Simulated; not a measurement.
# Dielectric response of BaF2 (110) films

Aim: the electronic and static ε of fluorite BaF2 (110) from films of several thicknesses in a field.

Calculated with an electronic-structure code; plane-wave DFT, PBE, built-in PAW (set soft_1); PAW set soft_1, in the first sound run; inputs show where later runs differ.

This is a report of a sequence of runs, with most program output left out.

**1. Starting point**

The cell holds 12 atoms: 4 Ba and 8 F. Its edges and angles: a = 4.384 Å, b = 6.200 Å, c = 24.576 Å, α = 90.0°, β = 90.0°, γ = 90.0°. It derives from BaF2 (fluorite BaF2). Vacuum lies along c.

**2. Relaxation, 12 atoms, units 4**

The structure is relaxed first, because levels and dipoles at a surface follow the positions of the outer atoms.

Contents of input.yaml:

```yaml
crystal:
  lattice:
    - [4.38406204, 0.0, 0.0]
    - [0.0, 6.2, 0.0]
    - [0.0, 0.0, 24.576093065]
  atoms:
    - { symbol: Ba, position: [0.5, 0.5, 0.3662095507] }
    - { symbol: F, position: [0.0, 0.75, 0.3662095507] }
    - { symbol: F, position: [0.0, 0.25, 0.3662095507] }
    - { symbol: Ba, position: [0.0, 0.0, 0.4554031836] }
    - { symbol: F, position: [0.5, 0.25, 0.4554031836] }
    - { symbol: F, position: [0.5, 0.75, 0.4554031836] }
    - { symbol: Ba, position: [0.5, 0.5, 0.5445968164] }
    - { symbol: F, position: [0.0, 0.75, 0.5445968164] }
    - { symbol: F, position: [0.0, 0.25, 0.5445968164] }
    - { symbol: Ba, position: [0.0, 0.0, 0.6337904493] }
    - { symbol: F, position: [0.5, 0.25, 0.6337904493] }
    - { symbol: F, position: [0.5, 0.75, 0.6337904493] }
kpoints:
  mp_grid: { grid: [6, 4, 1] }
hamiltonian:
  xc: pbe
  pseudopotentials: { kind: paw, paw: { folder: soft_1 } }
scf:
  occupations: { method: fixed }
  convergence: { dr2_threshold: 1.0e-09 }
efield:
  axis: 3
  dipole_correction: true
  ramp_position: 0.97
  ramp_width: 0.06
relax:
  f_tol: 0.003
  max_steps: 100
output:
  eigenvalues: true
  write_potential: true
  write_density: true
  volumetric_format: npy
```

Run with:

```
> dft run input.yaml --threads 4 --pin off --max-ram 8192MiB --backend cpu --events-out ev --progress --plain --runs-dir out
```

Elapsed: 89 s, on 4 threads of Arm Neoverse V1, shared host; peak memory 1.3 GiB; 5.8 min of CPU time.

Relaxation path:

```
step  energy less that of the first step (eV)  largest force component (eV/Å)
   1                                   0.0000                          0.6450
   2                                  -0.0276                          0.8300
   3                                  -0.2360                          0.0969
   4                                  -0.2391                          0.0649
   5                                  -0.2423                          0.0102
   6                                  -0.2423                          0.0012
```

The run keeps the 4 symmetry operations that it works with, so distortions that break them were not tested.

The atoms that moved most (Å):

| atom | dx | dy | dz | length |
| --- | --- | --- | --- | --- |
| Ba10 | 0.000 | 0.000 | -0.127 | 0.127 |
| Ba1 | 0.000 | 0.000 | 0.127 | 0.127 |
| Ba4 | 0.000 | 0.000 | -0.119 | 0.119 |
| Ba7 | 0.000 | 0.000 | 0.119 | 0.119 |
| F2 | 0.000 | -0.099 | 0.015 | 0.100 |
| F3 | 0.000 | 0.099 | 0.015 | 0.100 |
| F11 | 0.000 | -0.099 | -0.015 | 0.100 |
| F12 | 0.000 | 0.099 | -0.015 | 0.100 |

The relaxed structure:

```cif
data_structure
_symmetry_space_group_name_H-M 'P 1'
_symmetry_Int_Tables_number 1
_cell_length_a 4.3841
_cell_length_b 6.2000
_cell_length_c 24.5761
_cell_angle_alpha 90.000
_cell_angle_beta 90.000
_cell_angle_gamma 90.000
_cell_volume 668.01
loop_
_atom_site_label
_atom_site_type_symbol
_atom_site_fract_x
_atom_site_fract_y
_atom_site_fract_z
_atom_site_occupancy
Ba1 Ba 0.50000 0.50000 0.37137 1
F2 F 0.00000 0.73400 0.36682 1
F3 F 0.00000 0.26600 0.36682 1
Ba4 Ba 0.00000 0.00000 0.45055 1
F5 F 0.50000 0.25258 0.45568 1
F6 F 0.50000 0.74742 0.45568 1
Ba7 Ba 0.50000 0.50000 0.54945 1
F8 F 0.00000 0.75258 0.54432 1
F9 F 0.00000 0.24742 0.54432 1
Ba10 Ba 0.00000 0.00000 0.62863 1
F11 F 0.50000 0.23400 0.63318 1
F12 F 0.50000 0.76600 0.63318 1
```

Numbers from this step:

```
gap on the k-mesh             : 5.610 eV
dipole along the normal       : -8.84e-9 e·Å
ionisation energy, upper face : 6.461 eV
electron affinity, upper face : 0.8510 eV
```

Running mean over 2.192 Å of the planar mean; the ramp of the sawtooth is left out. Electron's electrostatic potential energy less the highest filled level against z:

```
z (Å)  electron's electrostatic potential energy less the highest filled level (eV)
  3.5                                                                          6.46
  4.0                                                                          6.46
  4.5                                                                          6.46
  5.0                                                                          6.46
  5.5                                                                          6.46
  6.0                                                                          6.46
  6.5                                                                          6.43
  7.0                                                                          6.30
  7.5                                                                          5.52
  8.0                                                                          3.34
  8.5                                                                          1.22
  9.0                                                                         0.188
  9.5                                                                        -0.504
 10.0                                                                        -0.944
 10.5                                                                        -0.835
 11.0                                                                        -0.349
 11.5                                                                         0.148
 12.0                                                                         0.577
 12.5                                                                         0.611
 13.0                                                                         0.227
 13.5                                                                        -0.273
 14.0                                                                        -0.772
 14.5                                                                        -0.966
 15.0                                                                        -0.599
 15.5                                                                        0.0776
 16.0                                                                          1.00
 16.5                                                                          2.96
 17.0                                                                          5.25
 17.5                                                                          6.25
 18.0                                                                          6.42
 18.5                                                                          6.45
 19.0                                                                          6.46
 19.5                                                                          6.46
 20.0                                                                          6.46
 20.5                                                                          6.46
 21.0                                                                          6.46
 21.5                                                                          6.46
```

The relaxation took 6 steps and lowered the energy by 0.24 eV; the largest force on the free atoms ends at 0.0012 eV/Å.

The gap is 5.61 eV, with the valence edge 6.46 eV and the conduction edge 0.85 eV under the upper vacuum level.

**3. Single point, 12 atoms, units 4, field 0.05 V/Å**

A sawtooth potential applies the field, turning back in the middle of the vacuum. With the dipole correction the typed value is the field outside the slab. The induced dipole is small, so the SCF threshold is tight.

Contents of input.yaml:

```yaml
crystal:
  lattice:
    - [4.38406204, 0.0, 0.0]
    - [0.0, 6.2, 0.0]
    - [0.0, 0.0, 24.576093065]
  atoms:
    - { symbol: Ba, position: [0.5, 0.5, 0.3713676118] }
    - { symbol: F, position: [0.0, 0.7339969188, 0.3668169458] }
    - { symbol: F, position: [0.0, 0.2660030812, 0.3668169458] }
    - { symbol: Ba, position: [0.0, 0.0, 0.4505463401] }
    - { symbol: F, position: [0.5, 0.2525757445, 0.4556773022] }
    - { symbol: F, position: [0.5, 0.7474242555, 0.4556773022] }
    - { symbol: Ba, position: [0.5, 0.5, 0.5494536595] }
    - { symbol: F, position: [0.0, 0.7525757451, 0.5443226994] }
    - { symbol: F, position: [0.0, 0.2474242549, 0.5443226994] }
    - { symbol: Ba, position: [0.0, 0.0, 0.6286323876] }
    - { symbol: F, position: [0.5, 0.2339969217, 0.6331830531] }
    - { symbol: F, position: [0.5, 0.7660030783, 0.6331830531] }
kpoints:
  mp_grid: { grid: [6, 4, 1] }
hamiltonian:
  xc: pbe
  pseudopotentials: { kind: paw, paw: { folder: soft_1 } }
scf:
  occupations: { method: fixed }
  convergence: { dr2_threshold: 1.0e-10 }
efield:
  axis: 3
  dipole_correction: true
  ramp_position: 0.97
  ramp_width: 0.06
  amplitude: 0.05
output:
  write_potential: true
  write_density: true
  volumetric_format: npy
```

The job ended after 20 s (4 threads; peak memory 1.3 GiB; 80 s of CPU time).

Numbers from this step:

* gap on the k-mesh: 5.450 eV
* dipole along the normal: 0.03976 e·Å

The dipole is 0.0398 e·Å, and the gap on the mesh 5.450 eV.

**4. Atoms held, 12 atoms, units 4, field -0.05 V/Å**

input.yaml, as its differences from that of step 3:

```diff
@@ -31,3 +31,3 @@
   ramp_width: 0.06
-  amplitude: 0.05
+  amplitude: -0.05
 output:
```

Run time: 21 s. Hardware: 4 threads; peak memory 1.3 GiB.

The dipole is -0.0398 e·Å, and the gap on the mesh 5.450 eV.

**5. Response with the atoms held, 12 atoms, units 4**

This step: plane-wave DFT, PBE, built-in PAW (set soft_1); response to a field along the normal, atoms held; PAW set soft_1.

The two fields give this film's response with the atoms held: the electronic part.

This step gave:

- equivalent conductor thickness p/(ε₀AE): 5.293 Å
- distance between the outer atoms: 6.546 Å
- thickness: 8.768 Å

Local field over the applied field, running mean. From the potentials at -0.05 and 0.05 V/Å; running mean over 2.192 Å, taken twice. Local field over applied field against z:

| z (Å) | local field over applied field |
| --- | --- |
| 5 | 0.998 |
| 6 | 0.979 |
| 7 | 0.877 |
| 8 | 0.665 |
| 9 | 0.469 |
| 10 | 0.398 |
| 11 | 0.412 |
| 12 | 0.437 |
| 13 | 0.428 |
| 14 | 0.401 |
| 15 | 0.412 |
| 16 | 0.540 |
| 17 | 0.764 |
| 18 | 0.935 |
| 19 | 0.992 |
| 20 | 0.999 |

Electrons, planar mean, per unit field. Table of induced electron density by z:

| z (Å) | induced electron density (e/Å³ per V/Å) |
| --- | --- |
| 4.5 | 1.2e-6 |
| 5.0 | 4.3e-6 |
| 5.5 | 1.5e-5 |
| 6.0 | 4.8e-5 |
| 6.5 | 1.6e-4 |
| 7.0 | 4.7e-4 |
| 7.5 | 0.00132 |
| 8.0 | 0.00290 |
| 8.5 | 0.00247 |
| 9.0 | 5.1e-4 |
| 9.5 | -0.00148 |
| 10.0 | -7.0e-4 |
| 10.5 | 0.00176 |
| 11.0 | -1.4e-4 |
| 11.5 | -0.00105 |
| 12.0 | -0.00196 |
| 12.5 | 0.00152 |
| 13.0 | 0.00156 |
| 13.5 | 3.9e-4 |
| 14.0 | -0.00172 |
| 14.5 | 2.0e-4 |
| 15.0 | 0.00176 |
| 15.5 | -5.3e-4 |
| 16.0 | -0.00195 |
| 16.5 | -0.00310 |
| 17.0 | -0.00153 |
| 17.5 | -5.5e-4 |
| 18.0 | -1.8e-4 |
| 18.5 | -5.8e-5 |
| 19.0 | -1.7e-5 |
| 19.5 | -5.2e-6 |
| 20.0 | -1.5e-6 |

By hand: between -0.05 and 0.05 V/Å the dipole changes by 0.07951 e·Å, a slope of 0.7951 e·Å²/V. A perfect conductor of thickness t has p = ε₀AEt, so t = 180.95 × 0.7951 / 27.181 = 5.29 Å (e/ε₀ = 180.95 V·Å, A in Å²).

The induced dipole is that of a conductor 5.29 Å thick.

**6. Field on, atoms free, 12 atoms, field 0.05 V/Å**

This step: plane-wave DFT, PBE, built-in PAW (set soft_1); PAW set soft_1.

Now the atoms may follow the field. A weak field makes forces of meV/Å to tens of meV/Å, so the force tolerance is set well below the usual one.

input.yaml, as its differences from that of step 4:

```diff
@@ -31,3 +31,6 @@
   ramp_width: 0.06
-  amplitude: -0.05
+  amplitude: 0.05
+relax:
+  f_tol: 0.0006
+  max_steps: 70
 output:
```

Wall time 41 s (4 threads); peak memory 1.2 GiB; 2.7 min of CPU time.

Hardly anything moved in the relaxation; the energy changed by under 0.2 meV an atom.

This step gave:

```
gap on the k-mesh       : 5.565 eV
dipole along the normal : 0.06300 e·Å
```

The relaxation took 3 steps and lowered the energy by 5.8e-4 eV; the largest force on the free atoms ends at 4.0e-4 eV/Å.

The dipole is 0.0630 e·Å, and the gap on the mesh 5.565 eV.

**7. Field on, atoms free, 12 atoms, field -0.05 V/Å**

The opposite sign, again from the field-free geometry; the difference of the two cancels what relaxes without a field.

input.yaml, as its differences from that of step 6:

```diff
@@ -31,3 +31,3 @@
   ramp_width: 0.06
-  amplitude: 0.05
+  amplitude: -0.05
 relax:
```

Elapsed: 42 s, on 4 threads; peak memory 1.2 GiB; 2.7 min of CPU time.

Hardly anything moved in the relaxation; the energy changed by under 0.2 meV an atom.

The relaxation took 3 steps and lowered the energy by 5.8e-4 eV; the largest force on the free atoms ends at 4.0e-4 eV/Å.

The dipole is -0.0630 e·Å, and the gap on the mesh 5.565 eV.

**8. Response with the atoms relaxed, 12 atoms, units 4**

This step: plane-wave DFT, PBE, built-in PAW (set soft_1); response to a field along the normal, atoms relaxed; PAW set soft_1.

The two relaxed runs give the static response.

Numbers from this step:

- equivalent conductor thickness p/(ε₀AE): 8.388 Å

Local field over the applied field, running mean. From the potentials at -0.05 and 0.05 V/Å; running mean over 2.192 Å, taken twice. Local field over applied field against z:

z (Å), local field over applied field and a bar from the least value:
```
        5      0.998 ##############################
        6      0.992 ##############################
        7      0.852 ##########################
        8      0.459 ###############
        9      0.081 ####
       10     -0.057 #
       11      0.073 ####
       12      0.263 #########
       13      0.204 ########
       14      0.013 ##
       15     -0.075 
       16      0.216 ########
       17      0.665 #####################
       18      0.935 ############################
       19      0.995 ##############################
       20      0.999 ##############################
```

The induced dipole is that of a conductor 8.39 Å thick.

**9. Relaxing the slab, 18 atoms, units 6**

This step: plane-wave DFT, PBE, built-in PAW (set soft_1); PAW set soft_1.

System of this step: BaF2 (110), 6 units. The cell holds 18 atoms: 6 Ba and 12 F. Its edges and angles: a = 4.384 Å, b = 6.200 Å, c = 28.960 Å, α = 90.0°, β = 90.0°, γ = 90.0°. It derives from BaF2 (fluorite BaF2). Vacuum lies along c.

The next thickness, treated alike, so that differences show the interior and the faces cancel.

Contents of input.yaml:

```yaml
crystal:
  lattice:
    - [4.38406204, 0.0, 0.0]
    - [0.0, 6.2, 0.0]
    - [0.0, 0.0, 28.9601551084]
  atoms:
    - { symbol: Ba, position: [0.5, 0.5, 0.3107718162] }
    - { symbol: F, position: [0.0, 0.75, 0.3107718162] }
    - { symbol: F, position: [0.0, 0.25, 0.3107718162] }
    - { symbol: Ba, position: [0.0, 0.0, 0.3864630897] }
    - { symbol: F, position: [0.5, 0.25, 0.3864630897] }
    - { symbol: F, position: [0.5, 0.75, 0.3864630897] }
    - { symbol: Ba, position: [0.5, 0.5, 0.4621543632] }
    - { symbol: F, position: [0.0, 0.75, 0.4621543632] }
    - { symbol: F, position: [0.0, 0.25, 0.4621543632] }
    - { symbol: Ba, position: [0.0, 0.0, 0.5378456368] }
    - { symbol: F, position: [0.5, 0.25, 0.5378456368] }
    - { symbol: F, position: [0.5, 0.75, 0.5378456368] }
    - { symbol: Ba, position: [0.5, 0.5, 0.6135369103] }
    - { symbol: F, position: [0.0, 0.75, 0.6135369103] }
    - { symbol: F, position: [0.0, 0.25, 0.6135369103] }
    - { symbol: Ba, position: [0.0, 0.0, 0.6892281838] }
    - { symbol: F, position: [0.5, 0.25, 0.6892281838] }
    - { symbol: F, position: [0.5, 0.75, 0.6892281838] }
kpoints:
  mp_grid: { grid: [6, 4, 1] }
hamiltonian:
  xc: pbe
  pseudopotentials: { kind: paw, paw: { folder: soft_1 } }
scf:
  occupations: { method: fixed }
  convergence: { dr2_threshold: 1.0e-09 }
efield:
  axis: 3
  dipole_correction: true
  ramp_position: 0.97
  ramp_width: 0.06
relax:
  f_tol: 0.003
  max_steps: 100
output:
  eigenvalues: true
  write_potential: true
  write_density: true
  volumetric_format: npy
  elf: true
```

It took 3.3 min on 4 threads; peak memory 1.9 GiB.

Step by step:

```csv
step,energy less that of the first step (eV),largest force component (eV/Å)
1,0.0000,0.6408
2,0.0031,0.9710
3,-0.2208,0.2161
4,-0.2198,0.2234
5,-0.2297,0.0230
6,-0.2301,0.0029
```

Relaxation steps 2, 4 were tried and not accepted.

Forces are held to the 4 operations that the run works with; a distortion that breaks them can't arise in this run.

The atoms that moved most (Å):

```
atom     dx      dy      dz  length
 Ba4  0.000   0.000  -0.126   0.126
Ba13  0.000   0.000   0.126   0.126
  F3  0.000   0.099  -0.009   0.099
  F2  0.000  -0.099  -0.009   0.099
 F18  0.000   0.099   0.009   0.099
 F17  0.000  -0.099   0.009   0.099
 Ba1  0.000   0.000   0.082   0.082
Ba16  0.000   0.000  -0.082   0.082
```

The relaxation took 6 steps and lowered the energy by 0.23 eV; the largest force on the free atoms ends at 0.0029 eV/Å.

The gap is 5.59 eV, with the valence edge 6.39 eV and the conduction edge 0.80 eV under the upper vacuum level.

**10. Single point, 18 atoms, units 6, field 0.05 V/Å**

Contents of input.yaml:

```yaml
crystal:
  lattice:
    - [4.38406204, 0.0, 0.0]
    - [0.0, 6.2, 0.0]
    - [0.0, 0.0, 28.9601551084]
  atoms:
    - { symbol: Ba, position: [0.5, 0.5, 0.313586511] }
    - { symbol: F, position: [0.0, 0.7340477379, 0.310446207] }
    - { symbol: F, position: [0.0, 0.2659522621, 0.310446207] }
    - { symbol: Ba, position: [0.0, 0.0, 0.3821195672] }
    - { symbol: F, position: [0.5, 0.2528448374, 0.385295758] }
    - { symbol: F, position: [0.5, 0.7471551626, 0.385295758] }
    - { symbol: Ba, position: [0.5, 0.5, 0.4630318136] }
    - { symbol: F, position: [0.0, 0.7513051391, 0.4611159708] }
    - { symbol: F, position: [0.0, 0.2486948609, 0.4611159708] }
    - { symbol: Ba, position: [0.0, 0.0, 0.5369681861] }
    - { symbol: F, position: [0.5, 0.2513051368, 0.5388840291] }
    - { symbol: F, position: [0.5, 0.7486948632, 0.5388840291] }
    - { symbol: Ba, position: [0.5, 0.5, 0.6178804327] }
    - { symbol: F, position: [0.0, 0.7528448369, 0.6147042419] }
    - { symbol: F, position: [0.0, 0.2471551631, 0.6147042419] }
    - { symbol: Ba, position: [0.0, 0.0, 0.6864134892] }
    - { symbol: F, position: [0.5, 0.2340477384, 0.6895537934] }
    - { symbol: F, position: [0.5, 0.7659522616, 0.6895537934] }
kpoints:
  mp_grid: { grid: [6, 4, 1] }
hamiltonian:
  xc: pbe
  pseudopotentials: { kind: paw, paw: { folder: soft_1 } }
scf:
  occupations: { method: fixed }
  convergence: { dr2_threshold: 1.0e-10 }
efield:
  axis: 3
  dipole_correction: true
  ramp_position: 0.97
  ramp_width: 0.06
  amplitude: 0.05
output:
  write_potential: true
  write_density: true
  volumetric_format: npy
```

Run time: 43 s. Hardware: 4 threads; peak memory 2 GiB.

The dipole is 0.0590 e·Å, and the gap on the mesh 5.300 eV.

**11. Single point, 18 atoms, units 6, field -0.05 V/Å**

input.yaml, as its differences from that of step 10:

```diff
@@ -37,3 +37,3 @@
   ramp_width: 0.06
-  amplitude: 0.05
+  amplitude: -0.05
 output:
```

Elapsed: 43 s, on 4 threads; peak memory 2 GiB.

The dipole is -0.0590 e·Å, and the gap on the mesh 5.300 eV.

[end of part 1 of 3]

[Logs are printed without paths, hosts, clocks, repeated set-up lines and the standing remarks that a program may print on its own settings, such as how far it seeks lower states.]

[Hosts, paths, dates, database ids (printed as entryN), source tags and the programs' standing remarks are cut or masked in the printed files.]

[Maps of the electrostatic potential energy from the program leave out the sawtooth potential of an applied field or a dipole correction, so their vacuum need not be flat; planar profiles and work functions include it.]
